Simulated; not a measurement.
Entries from a set of simulations; values are calculated unless marked as measured. Some values are withheld and marked by numbers in brackets.

**Si(111) with Cl on 50 % of the top atoms and H on the rest: bands and core levels**

The cell holds 32 atoms: 2 Cl, 6 H and 24 Si. Cell: a = 7.679 Å, b = 7.679 Å, c = 24.594 Å, α = 90.0°, β = 90.0°, γ = 60.0°. It derives from Si. How the cell was made: terminated face; group: Cl; share of top atoms: 0.5; rest: H; oxygen in back bonds: 0; lower face: H.; then relaxed. Regions: ad, 4 atoms (2 Cl and 2 H); L1, 4 atoms (4 Si); L2, 4 atoms (4 Si); L3, 4 atoms (4 Si); mid, 4 atoms (4 Si); rest, 12 atoms (8 Si and 4 H). Vacuum lies along c.

- method: DFT, PBE, plane-wave PAW, default files, scalar-relativistic
- program: unnamed code
- settings of one run: cutoff 420 eV, 3×3×1 k-mesh, Fermi-Dirac occupations, smearing width 0.02 eV, photon energies (21.2, 40.8, 60, 1486.7, 9251.7) eV, gaussian fwhm 0.3 eV, lorentzian fwhm at zero 0.05 eV, lorentzian slope 0.08 eV per eV, sample temperature 20 K, light unpolarised, analyser angle 45 deg from the beam (unpolarised) or the polarisation (linear), emission gaussian fwhm 0.8 eV, DOS method Gaussian, spectral half width 0.08 eV, supercell matrix ([2, 0, 0], [0, 2, 0], [0, 0, 1]), paw, dipole on, PAW set soft 2
- cost: 3 runs, 8.7 min in all on 4 threads of Arm Neoverse V2, shared host (the runs of this entry)
- notes: The program’s warnings: xc potential rough in thin density. The affinity uses the Kohn–Sham gap, which is too small, so the true affinity is lower and the true ionisation potential usually higher.
- ionisation potential: 5.48 eV (upper face; lower face 4.65 eV)
- electron affinity (Kohn–Sham): [1]
- Si core shifts among the listed atoms, from the last listed one: -0.00 to +0.72 eV

Fill in the bracketed values.

[1] electron affinity (Kohn–Sham) (Si12H3Cl): 4.40 eV (slab's lowest empty level against the upper vacuum). The valence top of Si(111) with Cl on 50 % of the top atoms and H on the rest lies 5.48 eV (upper face; lower face 4.65 eV) below the vacuum and the lowest empty level 4.40 eV below the vacuum of the upper face.

[Hosts, paths, dates, database ids (printed as entryN), source tags and the programs' standing remarks are cut or masked in the printed files.]

[Maps of the electrostatic potential energy from the program leave out the sawtooth potential of an applied field or a dipole correction, so their vacuum need not be flat; work functions include it.]
